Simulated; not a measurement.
# From PBEsol to G0W0: WSi2N4/WSi2N4 (MoSi2N4 type bilayer), part 3 of 3

Aim: the quasiparticle gap of WSi2N4/WSi2N4 (MoSi2N4 type bilayer), starting from PBEsol.

PBEsol, then G0W0 on it, plane waves, PAW. Known limits of the many-body steps: finite bands, screening cutoff and k mesh; no spin-orbit coupling in G0W0.

So far. Step 3 (The PBEsol band structure): Over mesh and path the gap is 1.834 eV, from k = Γ to k = (0.333, 0.333, 0.000). The least direct gap found is 2.219 eV, at k = (0.333, 0.333, 0.000). The program's warnings for this run: xc potential rough in thin density. Step 4 (G0W0 on the 9×9×1 mesh): Over 8 of 12 irreducible mesh points the G0W0 gap is 2.653 eV, from k = Γ to k = (0.333, 0.333, 0.000). The PBEsol gap of this run on the mesh is 1.834 eV.

## Step 5: Spin-orbit coupling

This run has two-component orbitals with spin-orbit coupling.

This step: DFT, PBEsol with spin-orbit coupling, plane waves, PAW; PAW set soft_1.

Input file input.yaml:

```yaml
crystal:
  lattice:
    - [2.8834230409, 0.0, 0.0]
    - [-1.4417115205, 2.4971176033, 0.0]
    - [0.0, 0.0, 56.6]
  atoms:
    - { symbol: W, position: [0.0, 0.0, 0.4140451112] }
    - { symbol: "N", position: [0.3333333333, 0.6666666667, 0.435976302] }
    - { symbol: "N", position: [0.3333333333, 0.6666666667, 0.3920936218] }
    - { symbol: Si, position: [0.3333333333, 0.6666666667, 0.4666023862] }
    - { symbol: Si, position: [0.3333333333, 0.6666666667, 0.3614386527] }
    - { symbol: "N", position: [0.6666666667, 0.3333333333, 0.4754239278] }
    - { symbol: "N", position: [0.6666666667, 0.3333333333, 0.3524704008] }
    - { symbol: W, position: [0.6666666667, 0.3333333333, 0.5859537125] }
    - { symbol: "N", position: [0.0, 0.0, 0.6079062639] }
    - { symbol: "N", position: [0.0, 0.0, 0.5640249847] }
    - { symbol: Si, position: [0.0, 0.0, 0.6385613066] }
    - { symbol: Si, position: [0.0, 0.0, 0.5334027474] }
    - { symbol: "N", position: [0.3333333333, 0.6666666667, 0.6475295992] }
    - { symbol: "N", position: [0.3333333333, 0.6666666667, 0.5245443974] }
  periodic: [true, true, false]
kpoints:
  mp_grid: { grid: [9, 9, 1] }
  band_path:
    path: [[0.0, 0.0, 0.0], [0.5, 0.0, 0.0], [0.3333333333, 0.3333333333, 0.0]]
    npoints: 1
hamiltonian:
  xc: pbesol
  pseudopotentials: { kind: paw_fr, paw: { folder: soft_1 }, xc_functional: pbe }
scf:
  occupations: { method: fixed }
  n_extra_bands: 16
magnetization:
  noncollinear: true
  spin_orbit: true
output:
  eigenvalues: true
  forces: true
  stress: true
  write_density: true
  write_potential: true
  elf: true
  volumetric_format: npy
```

Launch:

```sh
dft run input.yaml --threads 3 --pin off --max-ram 92160MiB --backend cuda --events-out ev --progress --plain --runs-dir out --devices 1 --max-vram 13GiB
```

Numbers of over 12 decimals in the logs are rounded to 6 here.

Log:

```text
[...]
GPUs: using 1 of 1 available (devices: 1).
[...]
non-collinear run that drives no moment, with spin-orbit: no starting moment large enough to seed its density (crystal.atoms[].spin), no starting occupations that ask for one, no magnetisation constraint and no magnetic field, so the semilocal B_xc is pinned to zero
[...]
GPU FFT provider: cuFFT
GPU libraries: cuBLAS 13.8.2, cuFFT 12.4.0, cuSOLVER 12.3.4
Crystal: 14 atoms, lattice volume = 407.534 Å³
Basis set: ecut = 420 eV, 7965 PW (Γ), exchange–correlation on 40×40×768 points (8 copies of the dense FFT grid, shifted against one another)
Bands: 100, of which v1, the nominal top of the filled ones, is band 84 counted from 1 (83 counted from 0)
Symmetry: 6 space group operations + 6 with time reversal
[...]
k-points: 12 of 81 (time reversal used)
Projection manifold: j_resolved (fully-relativistic pseudo-atomic orbitals)
[...]
GPU buffer pool allocated for 153600 grid points (all kernels)
[...]
SCF iter   1: F=—  HF=-26106.419714 eV  |F-HF|=—  |Δ(HF+E_count)|=         —  Δρ=1.04e-1  dr2=4.76e1  dr2_m=0.00e0 (ungated)  ethr=3.10e-3  |M|=0.00e0 ∫|m|=0.00e0 μB  |m|>n=0.0e0 m-floor=0.0e0 τ_xc=0.0e0  β_m=0.30  ⟨swp⟩=8.6  Hψ=9097  notcnv=0  defer=144
[...]
spin=Noncollinear: Resta preconditioning applied to the charge; magnetization (m_x, m_y, m_z) channels mix plain (no charge-response kernel on spin).
[...]
Internal energy: -26092.383370 eV  (E = F + TS)
E sigma→0 (E₀):  -26092.383370 eV
Fermi energy:    -5.037122 eV
[...]
--- Forces (eV/Å), atoms counted from 1 ---
  atom   1  W     -0.00000000     0.00000000    -0.03612217
  atom   2  N      0.00000000    -0.00000000     0.00424382
  atom   3  N      0.00000000    -0.00000000    -0.01912805
  atom   4  Si     0.00000000    -0.00000000    -0.00550904
  atom   5  Si     0.00000000    -0.00000000    -0.08374646
  atom   6  N     -0.00000000     0.00000000     0.00445303
  atom   7  N     -0.00000000     0.00000000    -0.03838907
  atom   8  W     -0.00000000     0.00000000     0.03611009
  atom   9  N      0.00000000    -0.00000000     0.01931196
  atom  10  N      0.00000000    -0.00000000    -0.00401896
  atom  11  Si     0.00000000    -0.00000000     0.08355470
  atom  12  Si     0.00000000    -0.00000000     0.00509376
  atom  13  N     -0.00000000     0.00000000     0.03840054
  atom  14  N     -0.00000000     0.00000000    -0.00421806
  max |Σ_I F_I| component: 3.61e-5 eV/Å
--- 2D stress c σ (N/m, compression-positive) ---
        7.192324       0.000000       0.000000
        0.000000       7.192324       0.000000
        0.000000       0.000000       0.000000
  P = ½ c Tr σ = 7.1923 N/m
--- Band table (eV; the first three rows and the last of 12) ---
  k-point 0: bands = [... 80 lower, -5.2781, -5.2781, -5.0371, -5.0371, -2.5110, -2.5110, -2.2930, -2.2930, ... 12 higher]
  k-point 1: bands = [... 80 lower, -5.5741, -5.5728, -5.3526, -5.3513, -2.6248, -2.6173, -2.4003, -2.3960, ... 12 higher]
  k-point 2: bands = [... 80 lower, -6.3903, -6.3876, -6.1718, -6.1698, -2.4758, -2.4672, -2.2526, -2.2480, ... 12 higher]
  k-point 11: bands = [... 80 lower, -5.8338, -5.6145, -5.4352, -5.2158, -3.2168, -3.2089, -2.9978, -2.9899, ... 12 higher]
  ° read free of the cell's end (the report's vacuum.weakly_bound_levels)
[key lines of the parts left out:]
SCF converged after 12 iterations
Magnetization: |M| = 0.0000 μB,  M = (+0.0000, +0.0000, +0.0000) μB
Free energy (F): -26092.383370 eV
```

Wall time 11 s (1 × NVIDIA H100 80GB HBM3 (shared by 6 runs) with 3 threads of AMD EPYC 7R13 (Zen 3), shared host); peak memory 1.4 GiB.

This step gave:

- gap: 1.820 eV
- valence top at: Γ
- conduction bottom at: K
- least direct gap: 1.999 eV
- cell height: 56.6 Å
- thickness between outer atoms: 16.70 Å
- ionisation potential (top face): 4.927 eV
- electron affinity (top face): 3.107 eV

Over mesh and listed points the gap is 1.820 eV, from k = Γ to k = (0.333, 0.333, 0.000). The least direct gap found is 1.999 eV, at k = (0.333, 0.333, 0.000). PBEsol+SOC against PBEsol: 1.820 − 1.834 = −0.014 eV, with the same mesh, set of files (read in its fully relativistic form for the spin-orbit run) and cutoff, and both edges at the same k points. The spin-orbit run sees mesh and listed points alone, so its gap is an upper bound: the coupling can move an edge off these points, the more so as this crystal has no centre of inversion, and the change over the zone, its sign included where it is small, is not known. The program's warnings for this run: xc potential rough in thin density.

## Step 6: The runs together

Each gap is the least one over the points named; times are wall times on shared hosts, not benchmarks. A G0W0 time includes the run's own self-consistent start. Runs with listed points see these and the mesh alone, so an edge that moves elsewhere is missed. Rows marked * are further runs, not shown as steps, whose inputs differ from the G0W0 step on the same start in the columns given; solver thresholds can differ too.

```csv
level,mesh,"files, cutoff","bands summed, screening",points,gap (eV),valence top,conduction bottom,least direct gap (eV),time
PBEsol,9×9×1,"soft_1 PAW, 420 eV",-,mesh and path,1.834,Γ,"(0.333, 0.333, 0.000)",2.219,13 s
PBEsol+SOC,9×9×1,"soft_1 PAW, 420 eV",-,mesh and listed points,1.820,Γ,"(0.333, 0.333, 0.000)",1.999,11 s
G0W0@PBEsol*,9×9×1,"soft_1 PAW, 420 eV","284, 41 eV",8 of 12 irreducible mesh points,2.693,Γ,"(0.333, 0.333, 0.000)",3.031,99 s
G0W0@PBEsol,9×9×1,"soft_1 PAW, 420 eV","643, 75 eV",8 of 12 irreducible mesh points,2.653,Γ,"(0.333, 0.333, 0.000)",3.017,3.8 min
```

## Step 7: Results

```
PBEsol gap over mesh and path                        : 1.834 eV, from k = Γ to k = (0.333, 0.333, 0.000)
G0W0@PBEsol gap over 8 of 12 irreducible mesh points : 2.653 eV, from k = Γ to k = (0.333, 0.333, 0.000)
PBEsol+SOC gap over mesh and listed points           : 1.820 eV
GW settings                                          : 9×9×1 mesh, 601 empty bands, screening to 75 eV, PAW set soft_1 files
known limits                                         : finite bands, screening cutoff and k mesh; no spin-orbit coupling in G0W0
```

**Reading.** Over 8 of 12 irreducible mesh points the G0W0 gap is 2.653 eV, from k = Γ to k = (0.333, 0.333, 0.000). The PBEsol gap of this run on the mesh is 1.834 eV. The two states that bound the G0W0 gap lie that far apart at the start, so the correction of the gap is 2.653 − 1.834 = +0.819 eV. The valence state moves by −4.993 − (−5.037) = +0.044 eV and the conduction state by −2.340 − (−3.203) = +0.863 eV, on the run's own scale; with 284 bands the edge states move by +0.377 and +1.235 eV, so the split between the edges depends on the bands and cutoff. Both edges that PBEsol shows over mesh and path lie at k points where levels were corrected. Levels at other points were not corrected, so a lower G0W0 gap elsewhere in the zone is not ruled out. From 284 bands and 41 eV to 643 bands and 75 eV the gap moves by 2.653 − 2.693 = −0.040 eV; bands and screening cutoff rise together, so their parts are not told apart. Two runs can't test a law of convergence, so the limit is not known. PBEsol+SOC against PBEsol: 1.820 − 1.834 = −0.014 eV, with the same mesh, set of files (read in its fully relativistic form for the spin-orbit run) and cutoff, and both edges at the same k points. The spin-orbit run sees mesh and listed points alone, so its gap is an upper bound: the coupling can move an edge off these points, the more so as this crystal has no centre of inversion, and the change over the zone, its sign included where it is small, is not known. What spin-orbit coupling does to the G0W0 levels was not computed, so no sum with the G0W0 gap is formed. The G0W0 runs are scalar-relativistic. No pair of G0W0 runs that differ in the mesh alone is shown (9×9×1 is a supercell whose nearest images lie 26 Å apart), so the error from the mesh is not known here. G0W0 is shown with one set of atomic data (soft_1 PAW), so the error from the files is not known here.

[Paths, hosts, dates, memory and timing lines, banners, echoed tables and standing remarks are left out of the program output.]

[Logs are printed without paths, hosts, clocks, repeated set-up lines and the standing remarks that a program may print on its own settings, such as how far it seeks lower states.]

[Runs of the session that timed out or met a known fault of the program may be left out.]

[Cells called generated may have been cut or substituted from an entry of the Crystallography Open Database or the Materials Project.]

[Hosts, paths, dates, database ids (printed as entryN), source tags and the programs' standing remarks are cut or masked in the printed files.]
